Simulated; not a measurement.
## CdF2/Li2S: short-period superlattices

How do the layer thicknesses change the gap of CdF2/Li2S? The crystals are CdF2 fluorite(111) and Li2S fluorite(111), on a common net of side 3.96 Å (+2.0 % and -1.9 % against typed lattice constants near PBE's). Layer spacings come from each crystal relaxed along the normal on that net, and the joins take bond lengths estimated from both crystals. The stacks are then relaxed. The first steps treat the bulk crystals alone.

Program: an electronic-structure code. Level of theory: PBE DFT, plane waves, PAW files, in the first sound run; inputs show where later runs differ. Results are calculated unless marked as measured.

**1. Set-up**

Symmetry: R-3m, No. 166, trigonal system. Conventional cell: a = 3.960 Å, b = 3.960 Å, c = 9.375 Å, α = 90.00°, β = 90.00°, γ = 120.00°. F has 4 Cd at 2.34 to 2.42 Å nearest. Cd has 8 F at 2.34 to 2.42 Å nearest. Farther neighbours and most contacts between anions are not listed.

**2. Relaxing along the normal, strain 0.0201, crystal CdF2 fluorite(111)**

The crystal is held to the common net and relaxed along the normal.

The input, input.yaml:

```yaml
crystal:
  lattice:
    - [3.96, 0.0, 0.0]
    - [-1.98, 3.429460599, 0.0]
    - [0.0, 0.0, 9.37524462]
  atoms:
    - { symbol: F, position: [0.0, 0.0, 0.0] }
    - { symbol: Cd, position: [0.3333333333, 0.6666666667, 0.0833333333] }
    - { symbol: F, position: [0.6666666667, 0.3333333333, 0.1666666667] }
    - { symbol: F, position: [0.3333333333, 0.6666666667, 0.3333333333] }
    - { symbol: Cd, position: [0.6666666667, 0.3333333333, 0.4166666667] }
    - { symbol: F, position: [0.0, 0.0, 0.5] }
    - { symbol: F, position: [0.6666666667, 0.3333333333, 0.6666666667] }
    - { symbol: Cd, position: [0.0, 0.0, 0.75] }
    - { symbol: F, position: [0.3333333333, 0.6666666667, 0.8333333333] }
kpoints:
  mp_grid: { grid: [8, 8, 4] }
scf:
  occupations: { method: fixed }
  max_iter: 120
hamiltonian:
  xc: pbe
output: {}
relax:
  f_tol: 0.01
  max_steps: 40
  cell: { fix: [a, b, angles] }
```

Launch:

```console
> dft run input.yaml --threads 4 --pin off --max-ram 10240MiB --backend cpu --events-out ev --progress --plain --runs-dir out
```

Numbers of over 12 decimals in the logs are rounded to 6 here.

What it wrote:

```text
Engine: dft, x86_64-unknown-linux-gnu
Pseudopotentials: kind: paw
Pseudopotential: F, paw, valence charge 7, recommended cutoff 420 eV (normal), F.paw
Pseudopotential: Cd, paw, valence charge 20, recommended cutoff 420 eV (normal), Cd.paw
Functional definition: PBE
  parameter kappa = 0.804
  parameter beta = 0.066725
  exchange = pbe_x(kappa = kappa, mu = beta*pi^2/3)
  correlation = pbe_c(beta = beta)
Crystal: 9 atoms, lattice volume = 127.322 Å³
Basis set: ecut = 420 eV, 2527 PW (Γ), exchange–correlation on 54×54×128 points (8 copies of the dense FFT grid, shifted against one another)
Bands: 62, of which v1, the nominal top of the filled ones, is band 51 counted from 1 (50 counted from 0)
Symmetry: 36 space group operations
Space group: R-3m (ITA 166), of the structure as read, at distance tolerance 5.0e-5 Å
k-points: 35 of 256
Non-local potential: F, projectors of the file, l = 0: 2, l = 1: 2, l = 2: 1
Non-local potential: Cd, projectors of the file, l = 0: 3, l = 1: 2, l = 2: 2, l = 3: 1
PAW form: soft (Blöchl's): semilocal exchange-correlation on the pseudo side does not see the compensation charge
PAW one-centre angular grid: F, 110 points (default); XC on 64 Gauss nodes
PAW one-centre angular grid: Cd, 590 points (default); XC on 64 Gauss nodes
Initial density: superposition of atomic densities (neutral atoms: chi_scale 0, normalization atom), corrected by the library's trained network
Initial wavefunctions: pseudopotential atomic-orbital guess
Functional: x = pbe(κ = 0.804, μ = 0.219515), c = pbe(β = 0.066725)
SCF iter   1: F=—  HF=-29616.464688 eV  |F-HF|=—  |Δ(HF+E_count)|=         —  Δρ=4.93e-4  dr2=7.62e-5  ethr=1.77e-3  ⟨swp⟩=4.1  Hψ=6405  notcnv=0  defer=292
preconditioner: auto → Resta (q_TF=auto, 2.629 Å⁻¹)  ε∞=4.5  [insulator: Δε(μ)=2.811 eV  Ē_g=15.645 eV  n_scr=36 (ndim 8)  ℏωp=29.1 eV  f_vac=0.150  ε∞_Penn≈4.5]
SCF iter   2: F=—  HF=-29616.466443 eV  |F-HF|=—  |Δ(HF+E_count)|=   1.76e-3  Δρ=2.84e-4  dr2=3.74e-5  ethr=7.47e-8  ⟨swp⟩=3.0  Hψ=5057  notcnv=0  defer=309
SCF iter   3: F=—  HF=-29616.466765 eV  |F-HF|=—  |Δ(HF+E_count)|=   3.21e-4  Δρ=2.71e-4  dr2=5.77e-5  ethr=3.67e-8  ⟨swp⟩=2.0  Hψ=3435  notcnv=0  defer=241
automatic band count: iteration 3 solves 60 bands in place of 62: the levels show a gap, and the empty bands left out lie too high to hold charge; the band table lists the bands solved (type scf.n_extra_bands for more)
SCF iter   4: F=—  HF=-29616.466750 eV  |F-HF|=—  |Δ(HF+E_count)|=   1.49e-5  Δρ=8.73e-5  dr2=6.02e-6  ethr=3.67e-8  ⟨swp⟩=2.0  Hψ=2867  notcnv=0  defer=240
SCF iter   5: F=—  HF=-29616.466749 eV  |F-HF|=—  |Δ(HF+E_count)|=   3.65e-7  Δρ=1.34e-5  dr2=1.85e-7  ethr=5.90e-9  ⟨swp⟩=2.0  Hψ=2731  notcnv=0  defer=240
SCF iter   6: F=-29616.466750 eV  HF=-29616.466750 eV  |F-HF|=1.20e-8  |Δ(HF+E_count)|=   1.70e-7  Δρ=2.89e-6  dr2=9.85e-9  ethr=9.80e-11  ⟨swp⟩=4.0  Hψ=6872  notcnv=0
SCF 1 converged in 6 iterations: F = -29616.466750 eV  dr2 = 9.85e-9
  greatest PAW one-centre occupation: 1.000 electrons in one spin orbital (limit 2), on the Cd atom at site 7 (counted from 0), in its partial waves of l = 1
relax step   1: F+E_penalty+E_count = -29616.46674956 eV  Δ(F+E_penalty+E_count) = +0.000e0 eV  max|allowed force component| = 2.768e-2 eV/Å  Δτ_max = 0.0000 Å  P = -2.506 GPa  Ω = 127.322 Å³  fix = [a, b, alpha, beta, gamma]  reactions: a -2.837, b -2.837 GPa  (6 SCF iters, dr2 threshold 1.00e-7 eV, accepted)
Crystal: 9 atoms, lattice volume = 125.513 Å³
Basis set: ecut = 420 eV, 2503 PW (Γ), exchange–correlation on 54×54×128 points (8 copies of the dense FFT grid, shifted against one another)
Initial density: handed on by an earlier stage of this run
Initial wavefunctions: those handed on with the density
iter 1 solved again at ethr=1.22e-5 eV; its pass at ethr=3.10e-3 eV (dr2=1.24e-2 eV) is discarded
SCF iter   1: F=—  HF=-29616.488804 eV  |F-HF|=—  |Δ(HF+E_count)|=         —  Δρ=3.81e-3  dr2=1.24e-2  ethr=1.22e-5  ⟨swp⟩=2.0  Hψ=7889  notcnv=0  defer=240
automatic band count: iteration 1 solves 60 bands in place of 62: the levels show a gap, and the empty bands left out lie too high to hold charge; the band table lists the bands solved (type scf.n_extra_bands for more)
preconditioner: auto → Resta (q_TF=auto, 2.636 Å⁻¹)  ε∞=4.8  [insulator: Δε(μ)=2.830 eV  Ē_g=15.080 eV  n_scr=36 (ndim 8)  ℏωp=29.3 eV  f_vac=0.146  ε∞_Penn≈4.8]
SCF iter   2: F=—  HF=-29616.485073 eV  |F-HF|=—  |Δ(HF+E_count)|=   3.73e-3  Δρ=1.86e-3  dr2=2.47e-3  ethr=1.22e-5  ⟨swp⟩=2.1  Hψ=2690  notcnv=0  defer=240
SCF iter   3: F=—  HF=-29616.484283 eV  |F-HF|=—  |Δ(HF+E_count)|=   7.90e-4  Δρ=5.91e-4  dr2=3.51e-4  ethr=2.42e-6  ⟨swp⟩=2.5  Hψ=3200  notcnv=0  defer=240
SCF iter   4: F=—  HF=-29616.484196 eV  |F-HF|=—  |Δ(HF+E_count)|=   8.71e-5  Δρ=1.84e-4  dr2=3.53e-5  ethr=3.44e-7  ⟨swp⟩=2.0  Hψ=2623  notcnv=0  defer=187
SCF iter   5: F=—  HF=-29616.484201 eV  |F-HF|=—  |Δ(HF+E_count)|=   5.77e-6  Δρ=6.13e-5  dr2=4.31e-6  ethr=3.46e-8  ⟨swp⟩=2.0  Hψ=2941  notcnv=0  defer=225
SCF iter   6: F=-29616.484206 eV  HF=-29616.484205 eV  |F-HF|=1.04e-6  |Δ(HF+E_count)|=   3.43e-6  Δρ=1.85e-5  dr2=5.34e-7  ethr=8.82e-10  ⟨swp⟩=4.0  Hψ=6863  notcnv=0
SCF 2 converged in 6 iterations: F = -29616.484206 eV  dr2 = 5.34e-7
relax step   2: F+E_penalty+E_count = -29616.48420583 eV  Δ(F+E_penalty+E_count) = -1.746e-2 eV  max|allowed force component| = 5.151e-2 eV/Å  Δτ_max = 0.0213 Å  P = -1.246 GPa  Ω = 125.513 Å³  energy of the carried Pulay correction = +7.029e-3 eV  fix = [a, b, alpha, beta, gamma]  reactions: a -1.729, b -1.729 GPa  (6 SCF iters, dr2 threshold 9.00e-7 eV, accepted)
Crystal: 9 atoms, lattice volume = 125.544 Å³
iter 1 solved again at ethr=5.09e-7 eV; its pass at ethr=3.10e-3 eV (dr2=5.19e-4 eV) is discarded
SCF iter   1: F=—  HF=-29616.485601 eV  |F-HF|=—  |Δ(HF+E_count)|=         —  Δρ=1.06e-3  dr2=5.52e-4  ethr=5.09e-7  ⟨swp⟩=1.9  Hψ=5886  notcnv=0  defer=223
automatic band count: iteration 1 solves 60 bands in place of 62: the levels show a gap, and the empty bands left out lie too high to hold charge; the band table lists the bands solved (type scf.n_extra_bands for more)
preconditioner: auto → Resta (q_TF=auto, 2.635 Å⁻¹)  ε∞=4.8  [insulator: Δε(μ)=2.868 eV  Ē_g=15.074 eV  n_scr=36 (ndim 8)  ℏωp=29.3 eV  f_vac=0.148  ε∞_Penn≈4.8]
SCF iter   2: F=—  HF=-29616.485426 eV  |F-HF|=—  |Δ(HF+E_count)|=   1.75e-4  Δρ=4.96e-4  dr2=1.23e-4  ethr=5.09e-7  ⟨swp⟩=2.2  Hψ=2492  notcnv=0  defer=118
SCF iter   3: F=—  HF=-29616.485361 eV  |F-HF|=—  |Δ(HF+E_count)|=   6.53e-5  Δρ=6.63e-5  dr2=1.45e-6  ethr=1.20e-7  ⟨swp⟩=2.0  Hψ=3348  notcnv=0  defer=112
SCF iter   4: F=—  HF=-29616.485361 eV  |F-HF|=—  |Δ(HF+E_count)|=   3.46e-7  Δρ=2.89e-5  dr2=4.29e-7  ethr=1.92e-10  ⟨swp⟩=4.2  Hψ=7183  notcnv=0
SCF iter   5: F=-29616.485361 eV  HF=-29616.485361 eV  |F-HF|=2.44e-8  |Δ(HF+E_count)|=   1.20e-8  Δρ=2.76e-6  dr2=9.63e-9  ethr=1.92e-10  ⟨swp⟩=4.0  Hψ=6267  notcnv=0
SCF 3 converged in 5 iterations: F = -29616.485361 eV  dr2 = 9.63e-9
relax step   3: F+E_penalty+E_count = -29616.48536111 eV  Δ(F+E_penalty+E_count) = -1.155e-3 eV  max|allowed force component| = 1.790e-2 eV/Å  Δτ_max = 0.0064 Å  P = -1.226 GPa  Ω = 125.544 Å³  energy of the carried Pulay correction = +6.909e-3 eV  fix = [a, b, alpha, beta, gamma]  reactions: a -1.747, b -1.747 GPa  (5 SCF iters, dr2 threshold 1.96e-7 eV, accepted)
[...]
relax step   4: F+E_penalty+E_count = -29616.48597953 eV  Δ(F+E_penalty+E_count) = -6.184e-4 eV  max|allowed force component| = 3.389e-4 eV/Å  Δτ_max = 0.0028 Å  P = -1.121 GPa  Ω = 125.440 Å³  energy of the carried Pulay correction = +7.313e-3 eV  fix = [a, b, alpha, beta, gamma]  reactions: a -1.678, b -1.678 GPa  (5 SCF iters, dr2 threshold 8.47e-8 eV, accepted)
[...]
relax step   5: F+E_penalty+E_count = -29616.48009323 eV  Δ(F+E_penalty+E_count) = +5.886e-3 eV  max|allowed force component| = 6.193e-4 eV/Å  Δτ_max = 0.0000 Å  P = -1.218 GPa  Ω = 125.440 Å³  fix = [a, b, alpha, beta, gamma]  reactions: a -1.734, b -1.734 GPa  stress off target by 1.85e-1 GPa on what of the cell is left free  SCF on the basis re-selected at this cell (its energy is not comparable with the rows above)  (6 SCF iters)
[...]
relax step   6: F+E_penalty+E_count = -29616.48085425 eV  Δ(F+E_penalty+E_count) = -7.610e-4 eV  max|allowed force component| = 1.661e-4 eV/Å  Δτ_max = 0.0006 Å  P = -1.084 GPa  Ω = 125.268 Å³  energy of the carried Pulay correction = +6.633e-4 eV  fix = [a, b, alpha, beta, gamma]  reactions: a -1.627, b -1.627 GPa  (5 SCF iters, dr2 threshold 8.54e-8 eV, accepted)
iter 1 solved again at ethr=1.03e-7 eV; its pass at ethr=3.10e-3 eV (dr2=1.05e-4 eV) is discarded
SCF iter   1: F=—  HF=-29616.480181 eV  |F-HF|=—  |Δ(HF+E_count)|=         —  Δρ=1.92e-5  dr2=9.34e-8  ethr=1.03e-7  ⟨swp⟩=3.0  Hψ=11294  notcnv=0  defer=305
preconditioner: auto → Resta (q_TF=auto, 2.636 Å⁻¹)  ε∞=4.5  [insulator: Δε(μ)=2.877 eV  Ē_g=15.766 eV  n_scr=36 (ndim 8)  ℏωp=29.3 eV  f_vac=0.146  ε∞_Penn≈4.5]
SCF iter   2: F=—  HF=-29616.480169 eV  |F-HF|=—  |Δ(HF+E_count)|=   1.16e-5  Δρ=9.13e-6  dr2=3.48e-8  ethr=9.15e-11  ⟨swp⟩=2.0  Hψ=3359  notcnv=0  defer=266
SCF iter   3: F=—  HF=-29616.480169 eV  |F-HF|=—  |Δ(HF+E_count)|=   3.59e-8  Δρ=3.07e-6  dr2=6.68e-9  ethr=3.41e-11  ⟨swp⟩=2.0  Hψ=2709  notcnv=0  defer=266
SCF iter   4: F=—  HF=-29616.480170 eV  |F-HF|=—  |Δ(HF+E_count)|=   7.88e-9  Δρ=8.15e-7  dr2=1.09e-9  ethr=6.55e-12  ⟨swp⟩=2.0  Hψ=2967  notcnv=0  defer=266
SCF iter   5: F=-29616.480170 eV  HF=-29616.480170 eV  |F-HF|=7.28e-12  |Δ(HF+E_count)|=   2.66e-9  Δρ=2.18e-7  dr2=2.31e-11  ethr=1.00e-12  ⟨swp⟩=2.5  Hψ=7664  notcnv=0
SCF 7 converged in 5 iterations: F = -29616.480170 eV  dr2 = 2.31e-11
relax step   7: F+E_penalty+E_count = -29616.48016950 eV  Δ(F+E_penalty+E_count) = +6.847e-4 eV  max|allowed force component| = 1.324e-4 eV/Å  Δτ_max = 0.0000 Å  P = -1.089 GPa  Ω = 125.268 Å³  fix = [a, b, alpha, beta, gamma]  reactions: a -1.628, b -1.628 GPa  stress off target by 1.17e-2 GPa on what of the cell is left free  SCF on the basis re-selected at this cell (its energy is not comparable with the rows above)  (5 SCF iters)
basis re-selected at this cell: Δ(F+E_penalty+E_count) = +6.847e-4 eV, ΔP = -0.006 GPa vs the last step (what re-selecting the basis moved, of the pressure what is left beyond the Pulay correction that the steps carried, after the strain that the cell walked since its last selection, with what the two solves' SCF thresholds leave and, on support functions, any second-order correction that the steps lacked; it is no m [...]
SCF converged after 5 iterations
Free energy (F): -29616.480170 eV
Harris-Foulkes:  -29616.480170 eV  (|F-HF|=7.28e-12)
Internal energy: -29616.480170 eV  (E = F + TS)
E sigma→0 (E₀):  -29616.480170 eV
Fermi energy:    5.483317 eV
--- Per-component energies (eV) ---
  E_band       = -1536.013832
  E_kinetic    = 2749.901241
  E_local      = -13105.440015  (includes V_loc(G=0)·N_el)
  E_nonlocal   = 551.570982
  E_hartree    = 5786.197998
  E_xc         = -1004.033823
  E_vxc        = -1271.747712  (∫ρ·V_xc dr)
  E_paw        = -13462.652800  (= ΣΔE_a)
  E_vpaw       = -2032.706761  (= ΣTr[D̂ρ^β])
  E_aug_tail   = 0.012287  (compensation charges beyond the density's cutoff)
  E_ewald      = -11132.036039
  E_smearing   = -0.000000  (= −TS)
  E_closure    = 0.000000  (closes the sum)
  Σ components = -29616.480170   (vs F -29616.480170, Δ=0.00e0)
--- Forces (eV/Å), atoms counted from 1 ---
  atom   1  F      0.00000000     0.00000000     0.00013240
  atom   2  Cd    -0.00000000     0.00000000     0.00000000
  atom   3  F      0.00000000    -0.00000000    -0.00013240
  atom   4  F      0.00000000     0.00000000     0.00013240
  atom   5  Cd    -0.00000000    -0.00000000     0.00000000
  atom   6  F      0.00000000    -0.00000000    -0.00013240
  atom   7  F     -0.00000000     0.00000000     0.00013240
  atom   8  Cd     0.00000000     0.00000000     0.00000000
  atom   9  F      0.00000000    -0.00000000    -0.00013240
  max |Σ_I F_I| component: 2.31e-17 eV/Å
--- Stress (GPa, compression-positive) ---
       -1.628160       0.000000      -0.000000
        0.000000      -1.628160      -0.000000
        0.000000      -0.000000      -0.011738
  P = ⅓ Tr σ = -1.0894 GPa (-10.894 kbar)
--- Relaxed structure (5 steps of the walk, 5 accepted, 2 SCFs on fresh bases) ---
  F+E_penalty+E_count = -29616.48016950 eV   max|allowed force component| = 1.324e-4 eV/Å   (the final SCF, on the basis selected at the relaxed cell)
  cell:  # Å, volume = 125.2676 Å³
    - [3.960000, 0, 0]
    - [-1.980000, 3.429461, 0]
    - [0, 0, 9.223967]
  atoms:
    - { symbol: F, position: [0, 0, 0.00134653] }
    - { symbol: Cd, position: [0.333333, 0.666667, 0.083333] }
    - { symbol: F, position: [0.666667, 0.333333, 0.165320] }
    - { symbol: F, position: [0.333333, 0.666667, 0.334680] }
    - { symbol: Cd, position: [0.666667, 0.333333, 0.416667] }
    - { symbol: F, position: [0, 0, 0.498653] }
    - { symbol: F, position: [0.666667, 0.333333, 0.668013] }
    - { symbol: Cd, position: [0, 0, 0.75] }
    - { symbol: F, position: [0.333333, 0.666667, 0.831987] }
```

It took 12 s on 4 threads of Intel Xeon Platinum 8488C (Sapphire Rapids), shared host; peak memory 0.65 GiB.

Relaxation path:

| step | energy less that of the first step (eV) | largest force component (eV/Å) | pressure (GPa) | volume (Å³) |
| --- | --- | --- | --- | --- |
| 1 | 0.0000 | 0.0277 | -2.51 | 127.32 |
| 2 | -0.0175 | 0.0515 | -1.25 | 125.51 |
| 3 | -0.0186 | 0.0179 | -1.23 | 125.54 |
| 4 | -0.0192 | 0.0003 | -1.12 | 125.44 |
| 5* | -0.0133 | 0.0006 | -1.22 | 125.44 |
| 6 | -0.0141 | 0.0002 | -1.08 | 125.27 |
| 7* | -0.0134 | 0.0001 | -1.09 | 125.27 |

Relaxation steps marked * repeat the geometry before them on a plane-wave basis chosen anew for their cell, so energy and pressure can jump there.

Forces are held to the 36 operations that the run works with; a distortion that breaks them can't arise in this run.

| conventional cell, symmetrised | before | after | change |
| --- | --- | --- | --- |
| a (Å) | 3.960 | 3.960 | +0.0 % |
| b (Å) | 3.960 | 3.960 | +0.0 % |
| c (Å) | 9.375 | 9.224 | -1.6 % |
| volume (Å³/atom) | 14.15 | 13.92 | -1.6 % |

The atoms that moved most (Å, as changes of fractional coordinates times the final cell):

| atom | dx | dy | dz | length |
| --- | --- | --- | --- | --- |
| F4 | 0.000 | 0.000 | 0.012 | 0.012 |
| F1 | 0.000 | 0.000 | 0.012 | 0.012 |
| F3 | 0.000 | 0.000 | -0.012 | 0.012 |
| F6 | 0.000 | 0.000 | -0.012 | 0.012 |
| F7 | 0.000 | 0.000 | 0.012 | 0.012 |
| F9 | 0.000 | 0.000 | -0.012 | 0.012 |

Numbers from this step:

```yaml
free_energy: -29616.4802 eV
fermi_energy: 5.483 eV
pressure: -1.089 GPa
```

The relaxation ends with a largest force component of 1.3e-4 eV/Å.

**3. Band edges, strain 0.0201, crystal CdF2 fluorite(111)**

The band edges of this cell are searched, off the mesh as well.

The input, input.yaml:

```yaml
crystal:
  lattice:
    - [3.96, 0.0, 0.0]
    - [-1.98, 3.429460599, 0.0]
    - [0.0, 0.0, 9.2239673358]
  atoms:
    - { symbol: F, position: [0.0, 0.0, 0.0013465253] }
    - { symbol: Cd, position: [0.3333333333, 0.6666666667, 0.0833333333] }
    - { symbol: F, position: [0.6666666667, 0.3333333333, 0.1653201414] }
    - { symbol: F, position: [0.3333333333, 0.6666666667, 0.3346798586] }
    - { symbol: Cd, position: [0.6666666667, 0.3333333333, 0.4166666667] }
    - { symbol: F, position: [0.0, 0.0, 0.4986534747] }
    - { symbol: F, position: [0.6666666667, 0.3333333333, 0.668013192] }
    - { symbol: Cd, position: [0.0, 0.0, 0.75] }
    - { symbol: F, position: [0.3333333333, 0.6666666667, 0.831986808] }
kpoints:
  mp_grid: { grid: [8, 8, 4] }
  band_path: { path: [VBM, CBM], npoints: 24 }
scf:
  occupations: { method: fixed }
  max_iter: 120
hamiltonian:
  xc: pbe
output:
  eigenvalues: true
checkpoint:
  write: CdF2.run
  compress: false
  write_wavefunctions: false
```

What it wrote:

```text
[...]
Crystal: 9 atoms, lattice volume = 125.268 Å³
Basis set: ecut = 420 eV, 2479 PW (Γ)
Bands: 62, of which v1, the nominal top of the filled ones, is band 51 counted from 1 (50 counted from 0)
Symmetry: 36 space group operations
[...]
k-points: 35 of 256
[...]
SCF iter   1: F=—  HF=-29616.478211 eV  |F-HF|=—  |Δ(HF+E_count)|=         —  Δρ=4.95e-4  dr2=5.97e-5  ethr=1.77e-3  ⟨swp⟩=4.1  Hψ=6555  notcnv=0  defer=292
[...]
SCF iter   6: F=-29616.480594 eV  HF=-29616.480594 eV  |F-HF|=2.67e-9  |Δ(HF+E_count)|=   1.24e-7  Δρ=2.58e-6  dr2=5.31e-9  ethr=6.28e-11  ⟨swp⟩=6.7  Hψ=8255  notcnv=0
SCF 1 converged in 6 iterations: F = -29616.480594 eV  dr2 = 5.31e-9
[...]
NSCF: frozen V_eff on 34 k-points
[...]
SCF converged after 6 iterations
Free energy (F): -29616.480594 eV
[...]
Internal energy: -29616.480594 eV  (E = F + TS)
E sigma→0 (E₀):  -29616.480594 eV
Fermi energy:    5.483344 eV
[...]
--- Band table (eV; the first three rows and the last of 35) ---
  k-point 0: bands = [... 47 lower, 4.9419, 4.9419, 4.9419, 5.0235, 8.3606, 11.2017, 11.2017, 15.5311, ... 7 higher]
  k-point 1: bands = [... 47 lower, 4.9226, 4.9543, 4.9543, 4.9830, 8.6393, 10.2541, 12.0168, 14.9200, ... 7 higher]
  k-point 2: bands = [... 47 lower, 4.8982, 4.8982, 4.9586, 4.9586, 9.3434, 9.3434, 12.3877, 14.6341, ... 7 higher]
  k-point 34: bands = [... 47 lower, 5.0452, 5.2706, 5.4210, 5.4210, 12.4797, 12.7418, 12.7418, 14.9879, ... 7 higher]
```

Run time: 11 s. Hardware: 4 threads; peak memory 0.61 GiB.

Numbers from this step:

```
free energy         : -29616.4806 eV
gap on the k-mesh   : 2.877 eV
gap on path         : 2.876 eV, by band count; negative where bands overlap
edge places on path : 0, 0.8848 1/A along the path
```

The electronic bands at the labelled points (eV, zero at the Fermi level (highest filled level under fixed occupations); v1 is the highest filled band, c1 the lowest empty one):

| point | v4 | v3 | v2 | v1 | c1 | c2 | c3 |
| --- | --- | --- | --- | --- | --- | --- | --- |
| VBM | -0.45 | -0.21 | -0.20 | 0.00 | 6.65 | 6.66 | 7.54 |
| halfway | -0.48 | -0.38 | -0.27 | -0.27 | 4.34 | 5.52 | 6.94 |
| CBM | -0.54 | -0.54 | -0.54 | -0.46 | 2.88 | 5.72 | 5.72 |

The searched edges give 2.88 eV, as on the mesh.

[end of part 1 of 5]

[Logs are printed without paths, hosts, clocks, repeated set-up lines and the standing remarks that a program may print on its own settings, such as how far it seeks lower states.]

[Hosts, paths, dates, database ids (printed as entryN), source tags and the programs' standing remarks are cut or masked in the printed files.]
